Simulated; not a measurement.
# Ag/LiH/VN: predicting the conductance of a thicker barrier

How it was computed: unnamed code, plane waves with PAW datasets, PBE. Interfaces are relaxed in a short slab (with D3(BJ) where the barrier is layered), set between ideal electrode layers that go on as semi-infinite leads, and the zero-bias conductance G at 300 K comes from T(E) on a typed mesh. The error is the largest of the program's estimates from energy step, mesh, the leads' potential steps and neutrality; its separate bound for narrow resonances between the energies solved isn't counted and can be far larger. The lower electrode is Ag (fcc 111), the upper VN (rock salt 111) and the barrier LiH (rock salt 111), on a net of side 2.835 Å; d is the distance between the electrodes' last planes.

The runs shown:

| planes in the barrier | d (Å) | G (S/m²) | error (%) | lead step (meV) |
| --- | --- | --- | --- | --- |
| 4 | 7.28 | 8.50e13 | 15 | 11 |
| 6 | 9.62 | 3.18e13 | 15 | 11 |
| 8 | 11.95 | 1.25e13 | 15 | 11 |
| 10 | 14.28 | 5.49e12 | 15 | 11 |

**Question.** A further run has 12 planes, d = 16.61 Å. Fit G ∝ exp(−βd) to the rows shown and predict its conductance.

A: Take y = ln G: 32.07, 31.09, 30.16 and 29.33. The means are d = 10.78 Å and y = 30.66; Σ(Δd Δy) = −10.67 and Σ(Δd)² = 27.21, so the slope is −0.392 Å⁻¹ (β = 0.392 Å⁻¹). At d = 16.61 Å, y = 30.66 − 0.392 × 5.83 = 28.38, or G = 2.11e12 S/m².

**The withheld run.** The run gave 2.53e12 S/m², with an error estimate of 20 % and a lead step of 11 meV. The prediction is 0.834 times that, too low by 17 %. That lies within the runs' own error estimates, carried through the fit.

**Limits.** The interfaces are ideal, one cell wide, strained to a common net and relaxed from one registry with their symmetry kept. PBE's gaps are too small, so true decay constants are likely larger where the Fermi level lies deep in a gap. No spin-orbit coupling, phonons, disorder or image charges enter. The rows shown are chosen by tests on error estimates (under 100 to 120 %), lead steps (under 150 meV, though the program warns over 25), intact interfaces and, for fits, a steady trend in the rows shown; the data set holds 414 series of this kind, and not all pass.

Wall times in the study that this comes from, which may hold more runs than are used here (PBE, cutoff 420 eV), all on 8 threads of Arm Neoverse V2, shared host:

| run | formula | atoms | k-mesh | wall time |
| --- | --- | --- | --- | --- |
| cell relaxation | Ag | 3 | 18×18×4 | 3.4 s |
| cell relaxation | VN | 6 | 18×18×4 | 8.1 s |
| relaxation of atoms | Li2VAg2H2N | 16 | 12×12×1 | 18 s |
